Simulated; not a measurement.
Rows from a G0W0 calculation on MoS2 (2H monolayer) (G0W0 on PBE, plane waves, PAW; 6×6×1 mesh, 315 empty bands, screening to 66 eV), in eV. Spin-orbit coupling is left out.

| row | k | band | start | Σx | Σc at the solution | Vxc |
| --- | --- | --- | --- | --- | --- | --- |
| A | (0.333, 0.333, 0.000) | c1 | -4.284 | -16.108 | -3.576 | -20.509 |
| B | (0.333, 0.333, 0.000) | v2 | -8.081 | -19.862 | 2.808 | -16.854 |
| C | (0.333, 0.333, 0.000) | v1 | -5.958 | -19.328 | 0.538 | -18.894 |
| D | (0.333, 0.333, 0.000) | c2 | -2.878 | -12.693 | -4.356 | -17.844 |

Q: Give the quasiparticle energies and the shift of each level.

The quasiparticle equation reads E = start + Σx + Σc(E) − Vxc.

| row | E (eV) | shift (eV) |
| --- | --- | --- |
| A | -3.459 | +0.825 |
| B | -8.280 | −0.200 |
| C | -5.854 | +0.104 |
| D | -2.084 | +0.795 |

The gap over the computed points goes from 1.66 eV to 2.39 eV.

Limits: not at the basis limit; coarse mesh for a sheet; no spin-orbit coupling.

Run time: 26 s on 1 × NVIDIA H100 80GB HBM3 (shared by up to 6 runs) with 3 threads of AMD EPYC 7R13 (Zen 3), shared host (G0W0, PBE, MoS2, 3 atoms, k-mesh 6×6×1, cutoff 420 eV, 315 empty bands, screening cutoff 66 eV, contour deformation).

[Runs of the session that timed out or met a known fault of the program may be left out.]

[Cells called generated may have been cut or substituted from an entry of the Crystallography Open Database or the Materials Project.]

[Hosts, paths, dates, database ids (printed as entryN), source tags and the programs' standing remarks are cut or masked in the printed files.]
